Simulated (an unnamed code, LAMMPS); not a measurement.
# Liquid ZrO2 at 3073 K (195 atoms): from LDA to hybrid functionals, part 3 of 3

Wanted: a ladder of functionals for liquid ZrO2 at 3073 K (195 atoms) at one geometry.

unnamed code; Kohn-Sham DFT, PBE, PAW (set soft_2), plane waves.

The cell: 130 O and 65 Zr. The network of bonds at the start is that of the classical potential that made the cell. Sampling is at Γ alone, for a cell whose shortest periodic width is 14 Å.

So far. Step 7 (Functional PBEsol): Forces differ from the reference by 83 meV/Å r.m.s., 5.4 % of their size; the pressure by -4.3 GPa and the gap by +0.0084 eV. Step 8 (A run with a doubtful setting): The fault in the input: a value that the key doesn't take.

### Step 10. The reference in detail

With the settings judged, the reference run is read for its physics.

Neighbours are counted within 2.82 Å (O-Zr).

Length of the force by element and coordination:

```csv
element,coordination,atoms,mean length of the force (eV/Å),spread,least,most
O,all,130,2.16,0.918,0.410,5.41
O,2,25,1.98,0.830,0.484,4.07
O,3,96,2.20,0.962,0.410,5.41
O,4,9,2.20,0.532,0.905,2.73
Zr,all,65,3.04,1.19,0.447,5.81
Zr,5,23,2.96,1.32,0.447,5.19
Zr,6,35,3.02,1.07,1.15,5.81
Zr,7,7,3.40,1.22,1.38,5.02
```

Löwdin charges by element and coordination (they lack the spilled electrons, 0.038 e an atom on average):

```csv
element,coordination,atoms,mean charge (e),spread,least,most
O,all,130,-0.674,0.0452,-0.781,-0.556
O,2,25,-0.688,0.0378,-0.744,-0.596
O,3,96,-0.668,0.0454,-0.779,-0.556
O,4,9,-0.701,0.0447,-0.781,-0.621
Zr,all,65,1.46,0.0564,1.37,1.60
Zr,5,23,1.46,0.0619,1.38,1.60
Zr,6,35,1.46,0.055,1.37,1.58
Zr,7,7,1.46,0.0422,1.42,1.54
```

Density of states as counts of states in windows of 1 eV (from the Fermi level), total and the larger projections:

```csv
from (eV),to (eV),total,O p,Zr d
-14,-8,0.0,0.0,0.0
-8,-7,7.0,4.8,1.7
-7,-6,74.9,52.7,18.4
-6,-5,139.9,102.5,31.0
-5,-4,162.2,126.0,29.0
-4,-3,167.5,139.9,20.8
-3,-2,145.6,128.1,12.6
-2,-1,72.3,65.0,5.3
-1,0,10.5,9.5,0.7
0,1,29.3,4.1,23.0
1,2,94.8,11.9,76.5
2,3,144.7,19.8,113.2
```

The curve was stored every 0.10 eV, coarse against its broadening of 0.08 eV, so these counts are rough.

Between -26 and -14 eV lie 260 more states.

The stored curve holds about 1040 of the 1560 electrons; the rest, give or take the few that broadening carries across the Fermi level, lie in deeper levels below its range.

The levels nearest the highest filled one (over half full), pooled over k-points and spins:

```csv
level less the highest filled one (eV),occupation
-0.775,2
-0.645,2
-0.633,2
-0.414,2
-0.346,2
0,1.98
0.435,0.025
0.698,0
0.744,0
0.786,0
0.801,0
0.850,0
```

Valence density in the ac plane at fractional y = 0.277, with atoms of O and Zr within 0.2 Å of it. It is the smooth field of the valence electrons, not physical close to the nuclei.

Values in e/Å³, 13 rows by 16 columns, each cell a mean:
```
0.0 0.2 0.7 3.5 1.7 0.2 0.2 2.7 0.9 0.1 0.7 4.4 0.7 0.0 0.0 0.0
0.2 2.1 1.3 0.5 0.8 2.4 0.4 0.5 0.1 0.0 0.2 0.7 0.2 0.3 0.3 0.1
1.3 0.5 0.3 0.0 0.2 0.5 0.2 0.4 0.1 0.0 0.2 1.3 0.6 3.0 2.6 1.2
1.0 0.3 0.0 0.0 0.1 0.0 0.1 0.2 0.1 0.0 0.1 0.2 0.1 0.3 0.3 0.5
4.0 1.5 0.1 0.5 1.2 0.2 0.0 0.0 0.0 0.0 0.0 0.1 0.1 0.0 0.0 0.3
0.6 0.2 0.1 0.3 0.7 0.4 0.5 0.1 0.0 0.1 0.1 1.4 2.4 0.3 0.1 0.2
0.4 0.3 0.2 0.6 0.2 1.6 3.1 0.7 1.0 0.2 0.2 1.1 1.9 0.3 0.1 0.1
0.3 0.1 0.1 0.3 0.1 0.2 0.3 1.7 2.7 0.3 0.1 0.1 0.5 2.2 0.4 0.3
0.3 0.1 0.2 0.5 0.2 0.1 0.6 1.8 0.4 0.1 0.3 1.1 1.1 2.2 0.8 0.9
0.3 0.3 2.4 1.8 0.1 0.1 0.3 0.8 0.1 0.1 0.4 3.0 1.9 0.1 0.1 0.2
0.4 0.3 1.7 1.2 0.3 0.1 0.1 0.4 2.5 0.6 0.7 1.8 0.2 0.1 0.1 0.1
0.1 1.3 1.0 0.1 0.2 0.1 0.2 0.5 2.7 0.8 1.4 3.2 0.3 1.2 3.0 0.3
0.1 1.6 1.3 0.9 0.3 0.1 0.2 2.2 0.8 0.7 0.5 0.4 0.2 0.7 1.6 0.2
```
Columns run along a (14.4 Å), rows up along c (14.4 Å). Atoms in or near the plane, at fractional coordinates: O at (0.04, 0.65), O at (0.71, 0.95), O at (0.38, 0.50), O at (0.88, 0.08), O at (0.47, 0.99), O at (0.70, 0.14), O at (0.87, 0.80), O at (0.53, 0.15), Zr at (0.17, 0.23), Zr at (0.73, 0.28), Zr at (0.22, 0.96), Zr at (0.76, 0.54).

Electrostatic potential energy in the ac plane at fractional y = 0.277, with atoms of O and Zr within 0.2 Å of it. With pseudopotentials it is smooth inside the atoms' cores, unlike the true potential.

Ten even steps from '0' (-45 eV) to '9' (14 eV), each cell a mean:
```
99999972000279999841269988883137999999999
99999974001489999988899999984138999999999
99964588767864588877789999998889999999999
78863489999974488655688999886567898679987
25789999999999998777789999874235883015752
14789999999999999988999999887567897568741
67899999999999999999999999999889999999876
52369999999999999999999999999999999999998
41159999985589999999999999999988899999998
77789999986689999999999999998654578999988
66789999888999988999999999986200037999887
66789988777898412698888999987300047999887
88899987667899644774224789998765678999988
99999998888899999861001589999998987899999
89999999999999988875224789999999831378778
89999999999998888766788999987667754576456
89998776788998888633799999872001588876557
99987300157899999988999999861000478988888
99986100037899999999999999886435789999999
99998632468999998888744799975688999999999
99999988899999987778400489830159999989999
99974589999999987788866777864578897313799
99952269888999999998998754678888888424899
99998886434689999952378765688889999999999
```
Columns run along a (14.4 Å; values clipped at the 3rd and 97th percentile), rows up along c (14.4 Å). Atoms in or near the plane, at fractional coordinates: O at (0.04, 0.65), O at (0.71, 0.95), O at (0.38, 0.50), O at (0.88, 0.08), O at (0.47, 0.99), O at (0.70, 0.14), O at (0.87, 0.80), O at (0.53, 0.15), Zr at (0.17, 0.23), Zr at (0.73, 0.28), Zr at (0.22, 0.96), Zr at (0.76, 0.54).

Mean Löwdin charges: O -0.67, Zr +1.46 e (they miss 0.47 % of the electrons, so they add up to more than the cell's charge). The largest share in the top eV of filled states is O p (91 % of the projected weight), and in the lowest eV of empty states Zr d (80 % of the projected weight).

### Step 11. Distances and neighbours

Bonds and neighbours are counted at the geometry of the runs.

Density 4.46 g/cm³, 15.31 Å³ an atom.

Pair distribution functions g(r), in bins of 0.1 Å:

```csv
r (Å),total,O-O,O-Zr,Zr-Zr
1.75,0.00,0.00,0.00,0.00
1.85,0.11,0.00,0.24,0.00
1.95,1.30,0.00,2.92,0.00
2.05,2.30,0.00,5.17,0.00
2.15,2.62,0.00,5.90,0.00
2.25,1.53,0.11,3.34,0.00
2.35,0.88,0.20,1.77,0.00
2.45,0.68,0.75,0.79,0.00
2.55,1.09,1.37,1.09,0.00
2.65,0.91,1.52,0.52,0.00
2.75,0.84,1.67,0.22,0.00
2.85,0.98,2.00,0.21,0.00
2.95,1.20,2.09,0.55,0.26
3.05,1.18,2.15,0.34,0.72
3.15,1.02,1.62,0.40,1.13
3.25,0.86,1.49,0.21,0.96
3.35,0.76,1.08,0.17,1.81
3.45,0.92,1.09,0.52,1.88
3.55,0.87,0.98,0.52,1.87
3.65,1.06,1.16,0.74,1.93
3.75,0.97,0.78,0.84,2.24
3.85,0.97,0.70,0.80,2.73
3.95,0.87,0.70,0.79,1.88
4.05,0.93,0.84,0.91,1.37
4.15,1.09,1.08,1.04,1.37
4.25,1.07,0.84,1.26,1.24
4.35,0.89,0.70,1.10,0.84
4.45,1.07,0.78,1.42,0.85
4.55,0.89,0.57,1.28,0.65
4.65,1.12,0.83,1.53,0.57
4.75,1.11,0.81,1.56,0.50
4.85,0.93,0.81,1.17,0.43
4.95,1.06,0.86,1.36,0.64
5.05,0.99,0.88,1.16,0.75
5.15,0.96,0.97,1.08,0.47
5.25,1.12,1.22,1.10,0.78
5.35,1.02,1.14,0.92,0.94
5.45,1.04,1.15,0.95,0.91
5.55,1.03,1.18,0.99,0.62
5.65,1.01,1.16,0.87,0.95
5.75,0.97,1.06,0.89,0.88
5.85,1.01,1.15,0.87,0.99
5.95,1.03,1.17,0.85,1.21
6.05,1.00,1.14,0.83,1.17
```

Bonds by pair of elements; cutoffs follow the first minimum of g(r), held within bounds set by covalent radii, and pairs that aren't listed don't count as bonded:

```csv
pair A-B,cutoff (Å),bonds,mean length (Å),spread (Å),shortest (Å),B about A,A about B
O-Zr,2.82,374,2.21,0.198,1.87,2.88,5.75
```

How many atoms have how many bonded neighbours:

```csv
element,mean,2,3,4,5,6,7
O,2.88,25,96,9,0,0,0
Zr,5.75,0,0,0,23,35,7
```

For some of the pairs, g(r) has its first main peak near 3.0 Å (O-O) and 2.1 Å (O-Zr). With the cutoffs above, 74 % of O atoms have 3 and 54 % of Zr atoms have 6 bonded neighbours.

Local excerpt of 8 atoms (numbers count through the whole input) about Zr190, which has 7 bonded neighbours where the commonest count for Zr is 6; x, y, z are measured from there.

```csv
atom,x,y,z,distance (Å),bonds,Löwdin charge (e),Fx,Fy,Fz (eV/Å)
Zr190,0.00,0.00,0.00,0.00,7,1.45,-1.25,-0.75,4.57
O71,0.63,0.83,-1.72,2.01,3,-0.63,-0.42,1.99,-2.88
O16,2.14,-0.10,0.01,2.14,3,-0.69,1.15,-1.60,1.21
O72,-0.17,-1.84,1.18,2.19,2,-0.74,-0.23,2.14,-1.27
O42,0.36,2.04,0.79,2.21,3,-0.63,0.07,-2.01,-1.51
O103,-1.18,-1.07,-1.90,2.48,3,-0.67,0.14,-0.48,-0.14
O6,-2.41,0.67,-0.11,2.50,4,-0.78,-0.29,-1.67,0.45
O64,-0.89,0.93,2.48,2.80,3,-0.68,-0.76,-0.25,1.35
```

The column of bonds counts only the pairs O-Zr within 2.82 Å; other neighbours, such as metal atoms beside each other in a compound, aren't counted, and periodic images can show an atom twice.

### Step 12. Summary of results

```yaml
free_energy_per_atom: -1774.1102 eV/atom
pressure: -8.99 GPa
r_m_s_force_component: 1.552 eV/Å
spacing_of_highest_filled_and_lowest_empty_level: 0.4354 eV
wall_time_of_the_5_dft_runs: 5.7 min
```

In order of size, the gap is 0.435 eV (PBE), 0.437 eV (LDA), 0.444 eV (PBEsol), 0.546 eV (r2SCAN) and 1.29 eV (HSE06). Among the changes of functional, dispersion, potentials or spin set against this reference, functional HSE06 moves the forces most, by 200 meV/Å r.m.s. (13 %). The gap changes by +0.86 eV with HSE06.

Between filled and empty levels lie 0.435 eV (at Γ alone); a semilocal functional tends to put such gaps too low. In a disordered cell it changes from sample to sample and from frame to frame. With the cutoffs above, 74 % of O atoms have 3 and 54 % of Zr atoms have 6 bonded neighbours.

What to keep in mind: The force components of 1.6 eV/Å r.m.s. hold both thermal displacement and the mismatch between the potential that made the cell and DFT. The pressure of -9.0 GPa is that of one thermal frame, in which the classical model's bond lengths enter as well as the volume, without the kinetic term.

Against the measurements quoted at the start:

```csv
quantity,measured,this cell,difference,method of the measurement
nearest Zr–O distance,2.1 Å,2.11 Å,+0.5 %,"X-ray diffraction, T(r)"
```

The cell differs from the measured distances by up to 0.5 %. Distances of this cell are positions of the first main peak of g(r), or bond means where the peak is narrow; means over all bonds within a cutoff lie farther out for broad shells. The network comes from the model that made the cell; DFT did not move the atoms, so distances and counts test that model.

Measured cost of this study's runs, whether or not they are used above (ZrO2, 195 atoms), on shared hosts:

| program | run | level | k-mesh | cutoff | hardware | wall time |
| --- | --- | --- | --- | --- | --- | --- |
| unnamed code | SCF and DOS | PBE | 1×1×1 | 420 eV | 1 × NVIDIA H100 80GB HBM3 with 6 threads of AMD EPYC 7R13 (Zen 3) | 8.9 s |
| unnamed code | SCF and DOS | HSE06 | 1×1×1 | 420 eV | 1 × NVIDIA H100 80GB HBM3 with 6 threads of AMD EPYC 7R13 (Zen 3) | 5.2 min |
| unnamed code | SCF and DOS | r2SCAN | 1×1×1 | 500 eV | 1 × NVIDIA H100 80GB HBM3 with 6 threads of AMD EPYC 7R13 (Zen 3) | 8.5 s |
| unnamed code | SCF and DOS | LDA | 1×1×1 | 420 eV | 1 × NVIDIA H100 80GB HBM3 with 6 threads of AMD EPYC 7R13 (Zen 3) | 5.9 s |
| unnamed code | SCF and DOS | PBEsol | 1×1×1 | 420 eV | 1 × NVIDIA H100 80GB HBM3 with 6 threads of AMD EPYC 7R13 (Zen 3) | 6.7 s |

[Logs are printed without paths, hosts, clocks, repeated set-up lines and the standing remarks that a program may print on its own settings, such as how far it seeks lower states.]

[Hosts, paths, dates, database ids (printed as entryN), source tags and the programs' standing remarks are cut or masked in the printed files.]
